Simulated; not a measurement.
# Hf chain started as a dimerised line: one chain at several levels of theory, part 2 of 4

Aim: how far do the period, the moment and the conductance of the Hf chain started as a dimerised line depend on the functional, the datasets and spin-orbit coupling, and at what cost?

DFT PBE, plane waves, PAW; relaxation of a chain's period (the session's first sound run).

So far. Step 2 (Relaxation of atoms and period, level PBE, cutoff 420 …): The cell's length comes to 5.310 Å with no moment. That is -20 % against the start, more than a small adjustment.

### 3. Bands of the perfect wire, level PBE, cutoff 420 eV

This step: DFT PBE, plane waves, PAW; channels and complex bands of a perfect chain.

At the relaxed period the Bloch states of the perfect chain are found at each energy: those that move forward count the open channels, and those that decay describe how a disturbance dies away inside the wire itself. An energy step of 0.035 eV is under the 0.039 eV that the program asks for its thermal average at 300 K.

input.yaml reads:

```yaml
crystal:
  lattice:
    - [7.5, 0.0, 0.0]
    - [0.0, 7.5, 0.0]
    - [0.0, 0.0, 5.3101264388]
  atoms:
    - { symbol: Hf, position: [0.5, 0.5, 0.000308327] }
    - { symbol: Hf, position: [0.5, 0.5, 0.449691673] }
kpoints:
  mp_grid: { grid: [1, 1, 16] }
  band_path: { path: ["Γ", Z], npoints: 60 }
scf:
  occupations: { method: fermi_dirac, width: 0.05 }
hamiltonian:
  xc: pbe
output:
  transmission:
    e_range: [-2, 2]
    de: 0.035
    kmesh: [1, 1]
    reduced_basis: true
    leads: [[0, 0]]
  dos: { projected: true, e_range: [-6, 4] }
  write_potential: true
  write_density: true
  volumetric_format: npy
  elf: true
```

The run is started by

```console
> dft run input.yaml --threads 4 --pin off --max-ram 8192MiB --backend cpu --events-out ev --progress --plain --runs-dir out
```

Numbers of over 12 decimals in the logs are rounded to 6 here.

Log:

```text
[...]
Crystal: 2 atoms, lattice volume = 298.695 Å³
Basis set: ecut = 420 eV, 5913 PW (Γ)
Bands: 32, of which v1, the nominal top of the filled ones, is band 26 counted from 1 (25 counted from 0)
Symmetry: 16 space group operations
[...]
k-points: 9 of 16
[...]
SCF iter   1: F=—  HF=-31434.483662 eV  |F-HF|=—  |Δ(HF+E_count)|=         —  Δρ=6.74e-3  dr2=1.54e-1  ethr=1.77e-3  ⟨swp⟩=6.8  Hψ=1065  notcnv=0
[...]
SCF iter   8: F=-31434.470361 eV  HF=-31434.470361 eV  |F-HF|=2.04e-8  |Δ(HF+E_count)|=   7.47e-7  Δρ=2.08e-6  dr2=1.19e-8  ethr=1.92e-10  ⟨swp⟩=5.1  Hψ=954  notcnv=0
SCF 1 converged in 8 iterations: F = -31434.470361 eV  dr2 = 1.19e-8
[...]
NSCF: frozen V_eff on 61 k-points
transmission: 7 of 42 steps passed
transmission: 14 of 42 steps passed
[...]
transmission: 42 of 42 steps passed
WARN: The output density's exchange-correlation potential varies sharply where the density is thin. Do not read a vacuum level from v_tot or v_xc, or from such a field of the output density. On a cell that repeats whose density bears no net charge and no dipole along the vacuum's axis use v_es (v_loc + v_h of the components); under efield.dipole_correction with no amplitude use v_es + v_field, which holds any externa [...]
Second SCF, for the conductance: iteration 1, dr2 1.870e-4 eV
Second SCF, for the conductance: iteration 2, dr2 2.687e-5 eV
Second SCF, for the conductance: iteration 3, dr2 4.438e-6 eV
Second SCF, for the conductance: iteration 4, dr2 3.261e-7 eV
Second SCF, for the conductance: iteration 5, dr2 5.185e-8 eV
transmission: 7 of 42 steps passed
transmission: 14 of 42 steps passed
[...]
transmission: 42 of 42 steps passed
SCF converged after 8 iterations
Free energy (F): -31434.470361 eV
[...]
Internal energy: -31434.460432 eV  (E = F + TS)
E sigma→0 (E₀):  -31434.465396 eV
Entropy (-TS):   -0.009929 eV (-4.965 meV/atom)
Fermi energy:    0.288425 eV
[...]
--- Band table (eV; the first three rows and the last of 9) ---
  k-point 0: bands = [... 22 lower, -3.2671, -0.9014, -0.9014, -0.5468, 0.4397, 0.5625, 1.5752, 1.5752, ... 2 higher]
  k-point 1: bands = [... 22 lower, -3.2193, -0.8756, -0.8756, -0.5141, 0.4535, 0.5755, 1.5724, 1.5724, ... 2 higher]
  k-point 2: bands = [... 22 lower, -3.0792, -0.7990, -0.7990, -0.4173, 0.4942, 0.6140, 1.5575, 1.5616, ... 2 higher]
  k-point 8: bands = [... 22 lower, -1.1696, -1.0130, 0.1503, 0.1503, 1.0144, 1.0884, 1.0884, 1.0932, ... 2 higher]
--- Transmission ---
  basis      : 497 plane waves across, 7 finite elements along
  points     : 1, standing for a mesh of 1 x 1
  filling    : by a second SCF (5 iterations) under fermi_dirac of width 0.025852 eV on a mesh of 1 x 1 x 37, whose Fermi level is 0.297613 eV
  energies   : 115 from -2.000000 to 1.990000 eV about the Fermi level, 0.035000 eV apart; the leads are filled to 0.000000 eV, and channels, transmission and decay are at -0.005000 eV
  crystal 0  : Hf2, at the sites [0, 0], period 5.3101 Å: whole cells are its period
    offset         : up to 0.0000 Å between an atom of the period and one for which it stands
    filled         : 0.1 meV over the level at which it is neutral
    channels       : 0.000000e0 a spin
    conductance    : 1.6884e12 S/m² at 300 K; may be off by some 0.4 % by where its bands' edges are placed, 0.1 % from the distance to neutral
    slowest decay  : 0.0821 /Å at (0.0000, 0.0000)
```

Elapsed: 60 s, on 4 threads of Arm Neoverse V1, shared host; peak memory 0.66 GiB; 3.7 min of CPU time.

The column dr2 measures how far the density is from self-consistency, as an energy; F and HF (Harris–Foulkes) agree once it is small.

This step gave:

```yaml
energy_at_zero_smearing: -31434.4654 eV
channels_at_the_energy_nearest_the_fermi_level_one_spin: 0
conductance_of_the_lead_as_this_run_defines_it: 0.01226 G₀
slowest_decay_in_the_lead_at_the_energy_nearest_the_fermi_level: 0.0821 Å⁻¹
band_gap: 0.2894 eV
```

The open channels of the lead, one spin by energy, zero at the Fermi level:

| energy (eV) | open channels of the lead, one spin |
| --- | --- |
| -2.000 | 1 |
| -1.790 | 1 |
| -1.615 | 1 |
| -1.405 | 0 |
| -1.195 | 1 |
| -0.985 | 3 |
| -0.810 | 4 |
| -0.600 | 4 |
| -0.390 | 4 |
| -0.215 | 2 |
| -0.005 | 0 |
| 0.205 | 1 |
| 0.415 | 2 |
| 0.590 | 4 |
| 0.800 | 4 |
| 1.010 | 4 |
| 1.185 | 4 |
| 1.395 | 2 |
| 1.605 | 4 |
| 1.815 | 2 |

The slowest values at each energy, most degenerate partners merged, listed up to 1.5 1/Å. Im kz of the slowest decaying states against energy, zero at the Fermi level:

| energy (eV) | decay 1 (Å⁻¹) | decay 2 (Å⁻¹) | decay 3 (Å⁻¹) | decay 4 (Å⁻¹) |
| --- | --- | --- | --- | --- |
| -2.0000 | 0.397 | 0.452 | 0.847 | 0.883 |
| -1.7550 | 0.334 | 0.397 | 0.802 | 0.839 |
| -1.5100 | 0.254 | 0.337 | 0.753 | 0.791 |
| -1.2650 | 0.123 | 0.267 | 0.700 | 0.740 |
| -0.9850 | 0.156 | 0.632 | 0.675 | 0.959 |
| -0.7400 | 0.564 | 0.611 | 0.921 | 1.03 |
| -0.4950 | 0.485 | 0.537 | 0.881 | 1.00 |
| -0.2500 | 0.0571 | 0.386 | 0.448 | 0.838 |
| -0.0050 | 0.0821 | 0.0859 | 0.242 | 0.330 |
| 0.2400 | 0.0775 | 0.105 | 0.121 | 0.740 |
| 0.4850 | 0.0432 | 0.119 | 0.682 | 0.860 |
| 0.7650 | 0.0462 | 0.0686 | 0.603 | 0.815 |
| 1.0100 | 0.133 | 0.135 | 0.511 | 0.773 |
| 1.2550 | 0.115 | 0.139 | 0.325 | 0.730 |
| 1.5000 | 0.0628 | 0.313 | 0.683 | 0.957 |
| 1.7450 | 0.00224 | 0.0652 | 0.349 | 0.632 |

Electronic bands along the path, in eV, zero at the Fermi level:

| point | band 23 | band 24 | band 25 | band 26 | band 27 | band 28 | band 29 | band 30 |
| --- | --- | --- | --- | --- | --- | --- | --- | --- |
| Γ | -3.56 | -1.19 | -1.19 | -0.84 | 0.15 | 0.27 | 1.29 | 1.29 |
| halfway | -2.86 | -0.80 | -0.80 | -0.39 | 0.36 | 0.47 | 0.64 | 1.20 |
| Z | -1.46 | -1.30 | -0.14 | -0.14 | 0.73 | 0.80 | 0.80 | 0.80 |

The electronic bands as a text plot (rows in eV, shown from -3.6 to 1.5 only):

```
    1.4 |++++++++++++++                                  ++++++++
    1.2 |              ++++++++++++++++++++++++       +++
    1.0 |                  +++++               +++++++++++
    0.7 |                       +++++         +++++++++++++++++++
    0.5 |                         +++++++++++++++++++++
    0.3 |+++++++++++++++++++++++++++++++++
    0.1 |++++++++++++++++
   -0.1 |                                                  ******
   -0.3 |                            ********      ********
   -0.5 |                  **********       *******
   -0.7 |    **************         ********       ****
   -0.9 |****             **********                   ****
   -1.1 |*****************                                 ****
   -1.4 |                                                      **
   -1.6 |                                                   *****
   -1.8 |                                               ****
   -2.0 |                                           ****
   -2.2 |                                        ***
   -2.4 |                                   *****
   -2.6 |                               ****
   -2.8 |                           ****
   -3.0 |                     ******
   -3.2 |              *******
   -3.5 |**************
         Γ                                                      Z
```

Electrostatic potential energy in the ca plane at fractional y = 0.500, with atoms of Hf within 0.2 Å of it. With pseudopotentials it is smooth inside the atoms' cores, unlike the true potential.

Ten even steps from '_' (-41 eV) to '@' (4 eV), each cell a mean:
```
@@@@@@@@@@@@@@@@@@@@@@@@@@@@@@
@@@@@@@@@@@@@@@@@@@@@@@@@@@@@@
@@@@@@@@@@@@@@@@@@@@@@@@@@@@@@
@@@@@@@@@@@@@@@@@@@@@@@@@@@@@@
@@@@@@@@@@@@@@@@@@@@@@@@@@@@@@
@@@@@@@@@@@@@@@@@@@@@@@@@@@@@@
%%%%@@@@@@%%%%%%%%@@@@@@@@%%%%
==**%%%%%%**++++**%%@@@@%%##++
__::++##**--____--**%%%%##==..
____--**==________==%%%%**..__
..__::**==__....__==%%%%++..__
____==##++..____..++%%%%**::__
::==##%%##++----++##%%@@%%**--
####%%@@@@%%######%%@@@@%%%%##
%%@@@@@@@@@@%%%%%%@@@@@@@@@@%%
@@@@@@@@@@@@@@@@@@@@@@@@@@@@@@
@@@@@@@@@@@@@@@@@@@@@@@@@@@@@@
@@@@@@@@@@@@@@@@@@@@@@@@@@@@@@
@@@@@@@@@@@@@@@@@@@@@@@@@@@@@@
@@@@@@@@@@@@@@@@@@@@@@@@@@@@@@
@@@@@@@@@@@@@@@@@@@@@@@@@@@@@@
```
Columns run along c (5.3 Å; values clipped at the 3rd and 97th percentile), rows up along a (7.5 Å). Atoms in or near the plane, at fractional coordinates: Hf at (0.00, 0.50), Hf at (0.45, 0.50).

Valence density in the ca plane at fractional y = 0.500, with atoms of Hf within 0.2 Å of it. It is the smooth field of the valence electrons, not physical close to the nuclei.

Ten steps, logarithmic in the rise over the least value, from '0' (0 e/Å³) to '9' (31 e/Å³), each cell a mean:
```
000000000000000
000000000000000
000000000000000
000000000000000
000000000000000
000000000000000
000000000000000
321112222100112
653124665211146
974237997311368
985237997411369
864236886311257
432113443111124
111111111000001
000000000000000
000000000000000
000000000000000
000000000000000
000000000000000
000000000000000
000000000000000
```
Columns run along c (5.3 Å), rows up along a (7.5 Å). Atoms in or near the plane, at fractional coordinates: Hf at (0.00, 0.50), Hf at (0.45, 0.50).

ELF in the ca plane at fractional y = 0.500, with atoms of Hf within 0.2 Å of it. It is the smooth field of the valence electrons, not physical close to the nuclei.

Values, 21 rows by 15 columns, each cell a mean:
```
0.04 0.03 0.02 0.02 0.02 0.03 0.03 0.04 0.03 0.01 0.01 0.01 0.01 0.02 0.04
0.08 0.09 0.10 0.10 0.10 0.09 0.08 0.06 0.04 0.03 0.02 0.02 0.02 0.03 0.05
0.12 0.21 0.30 0.34 0.32 0.24 0.14 0.08 0.06 0.05 0.06 0.06 0.05 0.05 0.07
0.16 0.33 0.51 0.59 0.55 0.39 0.20 0.10 0.08 0.11 0.15 0.16 0.12 0.09 0.09
0.17 0.40 0.64 0.73 0.69 0.48 0.22 0.11 0.11 0.20 0.33 0.34 0.24 0.13 0.10
0.11 0.34 0.64 0.76 0.71 0.43 0.16 0.07 0.12 0.29 0.50 0.52 0.36 0.16 0.07
0.07 0.21 0.50 0.69 0.60 0.28 0.10 0.06 0.11 0.28 0.55 0.58 0.37 0.15 0.07
0.30 0.28 0.37 0.51 0.42 0.29 0.29 0.30 0.26 0.26 0.48 0.53 0.32 0.25 0.30
0.73 0.61 0.40 0.32 0.34 0.55 0.71 0.73 0.60 0.33 0.38 0.43 0.31 0.50 0.72
0.83 0.78 0.49 0.21 0.35 0.74 0.83 0.83 0.74 0.40 0.31 0.35 0.32 0.64 0.83
0.81 0.80 0.50 0.19 0.36 0.76 0.81 0.81 0.74 0.41 0.29 0.33 0.32 0.65 0.81
0.82 0.72 0.44 0.26 0.34 0.67 0.81 0.82 0.69 0.37 0.35 0.39 0.32 0.59 0.81
0.50 0.42 0.36 0.42 0.37 0.39 0.48 0.51 0.41 0.28 0.44 0.49 0.31 0.35 0.50
0.12 0.20 0.43 0.61 0.52 0.25 0.13 0.12 0.15 0.26 0.53 0.57 0.35 0.17 0.12
0.08 0.28 0.59 0.74 0.67 0.36 0.12 0.06 0.11 0.29 0.54 0.56 0.38 0.16 0.06
0.15 0.39 0.66 0.76 0.72 0.48 0.20 0.10 0.12 0.25 0.42 0.44 0.31 0.15 0.09
0.17 0.37 0.58 0.67 0.63 0.44 0.22 0.11 0.10 0.14 0.22 0.23 0.17 0.11 0.09
0.14 0.27 0.40 0.46 0.43 0.31 0.17 0.09 0.07 0.07 0.09 0.09 0.08 0.07 0.08
0.10 0.14 0.17 0.19 0.18 0.15 0.11 0.07 0.04 0.03 0.03 0.03 0.03 0.04 0.06
0.05 0.05 0.04 0.04 0.04 0.05 0.05 0.05 0.03 0.02 0.01 0.01 0.02 0.03 0.04
0.03 0.02 0.01 0.01 0.01 0.02 0.03 0.03 0.02 0.01 0.01 0.01 0.01 0.02 0.03
```
Columns run along c (5.3 Å), rows up along a (7.5 Å). Atoms in or near the plane, at fractional coordinates: Hf at (0.00, 0.50), Hf at (0.45, 0.50).

By hand: the program gives 1.6884 × 10^12 S/m² over the cell's cross-section of 56.25 Å² = 5.625 × 10^-19 m², so one cell conducts 9.497 × 10^-7 S. Divided by G0 = 2e²/h = 7.748 × 10^-5 S this is 0.0123 G0, a resistance of 1053 kΩ.

At the computed energy nearest the Fermi level there are 0 channels a spin, and the thermal average gives 0.0123 G₀; the gap is 0.29 eV.

### 4. The relaxed wire, cutoff 500 eV

This step: DFT r2SCAN, plane waves, PAW; relaxation of a chain's period.

The relaxation is repeated under another functional. r2SCAN also reads the kinetic-energy density; it often gives larger moments and wider gaps than PBE, at a higher cost. Against the first PBE run of this kind, the cutoff is 500 eV against 420.

input.yaml reads:

```yaml
crystal:
  lattice:
    - [7.5, 0.0, 0.0]
    - [0.0, 7.5, 0.0]
    - [0.0, 0.0, 6.65]
  atoms:
    - { symbol: Hf, position: [0.5, 0.5, 0.0], spin: 1.0 }
    - { symbol: Hf, position: [0.5, 0.5, 0.45], spin: 1.0 }
magnetization:
  spin_polarized: true
kpoints:
  mp_grid: { grid: [1, 1, 13] }
scf:
  occupations: { method: fermi_dirac, width: 0.05 }
hamiltonian:
  xc: r2scan
relax:
  cell: { fix: [a, b, alpha, beta, gamma] }
  max_steps: 60
```

Log:

```text
[...]
Crystal: 2 atoms, lattice volume = 374.062 Å³
Basis set: ecut = 500 eV, 9473 PW (Γ), exchange–correlation on 240×240×200 points (64 copies of the dense FFT grid, shifted against one another)
Bands: 33, of which v1, the nominal top of the filled ones, is band 26 counted from 1 (25 counted from 0)
Symmetry: 16 space group operations
[...]
0.000000      -0.392683       0.000000
        0.000000       0.000000       0.013645
  P = ⅓ Tr σ = -0.2572 GPa (-2.572 kbar)
--- Relaxed structure (9 steps of the walk, 9 accepted, 1 SCFs on fresh bases) ---
[...]
cell:  # Å, volume = 298.5938 Å³
    - [7.5, 0.0, 0.0]
    - [0.0, 7.5, 0.0]
    - [0.0, 0.0, 5.308334]
  atoms:
    - { symbol: Hf, position: [0.5, 0.5, 0.00463317] }
    - { symbol: Hf, position: [0.5, 0.5, 0.445367] }
[key lines of the parts left out:]
SCF converged after 8 iterations
Magnetization: 0.0000 μB (26.0000 up, 26.0000 down)
Free energy (F): -31457.427670 eV
Fermi energy:    0.207733 eV
```

Elapsed: 2.4 min, on 4 threads; peak memory 1.5 GiB; 9.3 min of CPU time.

The steps of the relaxation:

| step | energy less that of the first step (eV) | largest force component (eV/Å) | pressure (GPa) | volume (Å³) |
| --- | --- | --- | --- | --- |
| 1 | 0.0000 | 1.0948 | -1.11 | 374.06 |
| 2 | -0.2318 | 0.3091 | -0.64 | 359.50 |
| 3 | -0.3167 | 0.6280 | -0.97 | 344.46 |
| 4 | -0.9185 | 1.4638 | -1.57 | 326.22 |
| 5 | -1.2158 | 1.4739 | -0.17 | 308.00 |
| 6 | -1.2491 | 0.7191 | 0.05 | 289.97 |
| 7 | -1.3023 | 0.3013 | -0.50 | 301.77 |
| 8 | -1.3096 | 0.0457 | -0.32 | 299.58 |
| 9 | -1.3101 | 0.0013 | -0.26 | 298.59 |
| 10* | -1.3093 | 0.0031 | -0.26 | 298.59 |

Relaxation steps marked * repeat the geometry before them on a plane-wave basis chosen anew for their cell, so energy and pressure can jump there.

Forces are held to the 16 operations that the run works with; a distortion that breaks them can't arise in this run.

| cell as run | before | after | change |
| --- | --- | --- | --- |
| c (Å) | 6.650 | 5.308 | -20.2 % |

The atoms that moved most (Å, along periodic axes as changes of fractional coordinates times the final cell, across vacuum about the mean position):

| atom | dx | dy | dz | length |
| --- | --- | --- | --- | --- |
| Hf1 | 0.000 | 0.000 | 0.025 | 0.025 |
| Hf2 | 0.000 | 0.000 | -0.025 | 0.025 |

Final coordinates:

```xyz
2
Lattice="7.5000 0.0000 0.0000 0.0000 7.5000 0.0000 0.0000 0.0000 5.3083" Properties=species:S:1:pos:R:3
Hf    3.7500    3.7500    0.0246
Hf    3.7500    3.7500    2.3642
```

The cell's length comes to 5.308 Å, -0.0 % against the first run, with no moment. That is -20 % against the start, more than a small adjustment.

### 5. The perfect wire, level r2SCAN, cutoff 500 eV

This step: DFT r2SCAN, plane waves, PAW; channels and complex bands of a perfect chain.

The channels are counted again under r2SCAN, at the period that it gave. Its window is narrower, to save time.

input.yaml reads:

```yaml
crystal:
  lattice:
    - [7.5, 0.0, 0.0]
    - [0.0, 7.5, 0.0]
    - [0.0, 0.0, 5.3083343526]
  atoms:
    - { symbol: Hf, position: [0.5, 0.5, 0.00463317] }
    - { symbol: Hf, position: [0.5, 0.5, 0.44536683] }
kpoints:
  mp_grid: { grid: [1, 1, 16] }
  band_path: { path: ["Γ", Z], npoints: 60 }
scf:
  occupations: { method: fermi_dirac, width: 0.05 }
hamiltonian:
  xc: r2scan
output:
  transmission:
    e_range: [-0.7, 0.7]
    de: 0.035
    kmesh: [1, 1]
    reduced_basis: true
    leads: [[0, 0]]
  dos: { projected: true, e_range: [-6, 4] }
```

Log:

```text
[...]
Crystal: 2 atoms, lattice volume = 298.594 Å³
Basis set: ecut = 500 eV, 7595 PW (Γ), exchange–correlation on 240×240×160 points (64 copies of the dense FFT grid, shifted against one another)
Bands: 32, of which v1, the nominal top of the filled ones, is band 26 counted from 1 (25 counted from 0)
Symmetry: 16 space group operations
[...]
k-points: 9 of 16
[...]
--- Transmission ---
  basis      : 593 plane waves across, 8 finite elements along
  points     : 1, standing for a mesh of 1 x 1
[...]
crystal 0  : Hf2, at the sites [0, 0], period 5.3083 Å: whole cells are its period
[...]
filled         : 0.1 meV under the level at which it is neutral
    channels       : 0.000000e0 a spin
[...]
slowest decay  : 0.0958 /Å at (0.0000, 0.0000)
[key lines of the parts left out:]
SCF converged after 8 iterations
Free energy (F): -31457.427708 eV
Fermi energy:    0.207753 eV
```

Run time: 89 s. Hardware: 4 threads; peak memory 1.2 GiB.

Table of open channels of the lead, one spin by energy, zero at the Fermi level:

energy (eV), open channels of the lead, one spin and a bar:
```
   -0.700       4.00 ##############################
   -0.630       4.00 ##############################
   -0.560       4.00 ##############################
   -0.490       4.00 ##############################
   -0.420       4.00 ##############################
   -0.350       2.00 ###############
   -0.315       2.00 ###############
   -0.245       0.00 
   -0.175       0.00 
   -0.105       0.00 
   -0.035       0.00 
    0.000       0.00 
    0.035       0.00 
    0.105       0.00 
    0.175       0.00 
    0.245       0.00 
    0.315       0.00 
    0.350       1.00 ########
    0.420       1.00 ########
    0.490       2.00 ###############
    0.560       2.00 ###############
    0.630       2.00 ###############
    0.700       2.00 ###############
```

At the computed energy nearest the Fermi level there are 0 channels a spin, and the thermal average gives 1.9e-5 G₀; the gap is 0.63 eV.

For the conductance of the lead as this run defines it, step 3 gave 0.0123 G₀; this run, with r2SCAN and cutoff 500 eV, gives 1.9e-5 G₀ (-100 %).

(Continued in part 3 of 4.)

[Logs are printed without paths, hosts, clocks, repeated set-up lines and the standing remarks that a program may print on its own settings, such as how far it seeks lower states.]

[Hosts, paths, dates, database ids (printed as entryN), source tags and the programs' standing remarks are cut or masked in the printed files.]
